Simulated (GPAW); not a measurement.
CaBr2 (2H monolayer), treated twice.

The cell holds 3 atoms: 1 Ca and 2 Br. Its edges and angles: a = 4.125 Å, b = 4.125 Å, c = 14.700 Å, α = 90.0°, β = 90.0°, γ = 120.0°. Vacuum lies along c.

```xyz
3
Lattice="4.1246 0.0000 0.0000 -2.0623 3.5720 0.0000 0.0000 0.0000 14.7000" Properties=species:S:1:pos:R:3
Ca    0.0000    2.3813    7.3500
Br    2.0623    1.1907    9.1054
Br    2.0623    1.1907    5.5946
```

The structure was relaxed with PBE. The runs that relaxed it are not among those shown.

The first (GPAW, one-shot HSE06 on PBE, PAW, 6×6×1 mesh, static) moved the gap on the mesh from 4.20 eV to 5.61 eV.

Question: What gap does the second give (GPAW, G0W0 on PBE, PAW, 6×6×1 mesh, 163 bands, screening to 48 eV, full frequency, Hilbert transform)?

7.19 eV, that is +1.58 eV from the first. The hybrid holds a fixed share of exchange, while G0W0 computes the screening of this system.

These stock PAW sets were not made for GW; the filled d or f shell of Br lies in the frozen core, which bears on start and correction.

In the G0W0 run levels were corrected at 2 k points alone, so a gap called «on the mesh» is the least over those, and an edge elsewhere would be missed.

Measured cost of this study's runs, whether or not they are used above (GPAW, CaBr2, 3 atoms, cutoff 450 eV), on shared hosts:

| run | level | k-mesh | bands | screening cutoff | frequencies | hardware | wall time |
| --- | --- | --- | --- | --- | --- | --- | --- |
| SCF | PBE | 9×9×1 | – | – | – | 8 MPI ranks of Arm Neoverse V1 | 7.8 s |
| states at fixed density | PBE | 6×6×1 | 361 | – | – | 7 MPI ranks of Arm Neoverse V1 | 1.8 min |
| G0W0 | PBE | 6×6×1 | 163 | 48 eV | full frequency | 8 MPI ranks of Arm Neoverse V1 | 47 s |
| hybrid levels | HSE06 on PBE | 6×6×1 | – | – | – | 8 MPI ranks of Arm Neoverse V1 | 3.4 s |

Each time is that of one step. Some steps read the files of earlier runs, which need not all be listed here.

[Paths, hosts, dates, memory and timing lines, banners, echoed tables and standing remarks are left out of the program output.]

[Logs are printed without paths, hosts, clocks, repeated set-up lines and the standing remarks that a program may print on its own settings, such as how far it seeks lower states.]

[Runs of the session that timed out or met a known fault of the program may be left out.]

[Hosts, paths, dates, database ids (printed as entryN), source tags and the programs' standing remarks are cut or masked in the printed files.]
